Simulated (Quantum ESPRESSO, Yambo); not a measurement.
Planning a run of Yambo 5.3.0 on MoS2 (2H monolayer). The input:

```
optics
bss
bse
em1s
dipoles
rim_cut
rim_w
RandQpts= 3000000
RandGvec= 100 RL
CUTGeo= "slab z"
RandGvecW= 9 RL
Chimod= "HARTREE"
BSKmod= "SEX"
BSEmod= "resonant"
BSSmod= "d"
BSENGexx= 20 Ry
BSENGBlk= 4 Ry
% BSEQptR
 1 | 1 |
%
% BSEBands
 11 | 16 |
%
% BEnRange
 0 | 5 | eV
%
% BDmRange
 0.05 | 0.05 | eV
%
BEnSteps= 101
% BLongDir
 1 | 0 | 0 |
%
% BndsRnXs
 5 | 29 |
%
NGsBlkXs= 4 Ry
% LongDrXs
 1 | 1 | 0 |
%
% KfnQP_E
 0.927 | 1.0 | 1.0 |
%
WRbsWF
FFTGvecs= 32 Ry
```

```sh
OMP_NUM_THREADS=2 mpirun -n 4 yambo -F bse10.in -J bse10 -C bse10 > bse10.log
```

The stored states that it reads are on a 18×18×1 mesh. The cell holds 3 atoms: 1 Mo and 2 S. Its edges and angles: a = 3.185 Å, b = 3.185 Å, c = 16.000 Å, α = 90.0°, β = 90.0°, γ = 120.0°. Vacuum lies along c.

How long will it take on 4 MPI ranks of Arm Neoverse V2, shared host, and how much memory?

It took 3.6 min; on shared hardware allow 1.8 min to 7.2 min. Peak host memory was 2.4 GiB.

The kernel grows as the square of the matrix size, and full diagonalisation as its cube.

[Paths, hosts, dates, memory and timing lines, banners, echoed tables and standing remarks are left out of the program output.]

[Logs are printed without paths, hosts, clocks, repeated set-up lines and the standing remarks that a program may print on its own settings, such as how far it seeks lower states.]

[Runs of the session that timed out or met a known fault of the program may be left out.]

[Hosts, paths, dates, database ids (printed as entryN), source tags and the programs' standing remarks are cut or masked in the printed files.]

[This study's Quantum ESPRESSO runs used version 7.5.]
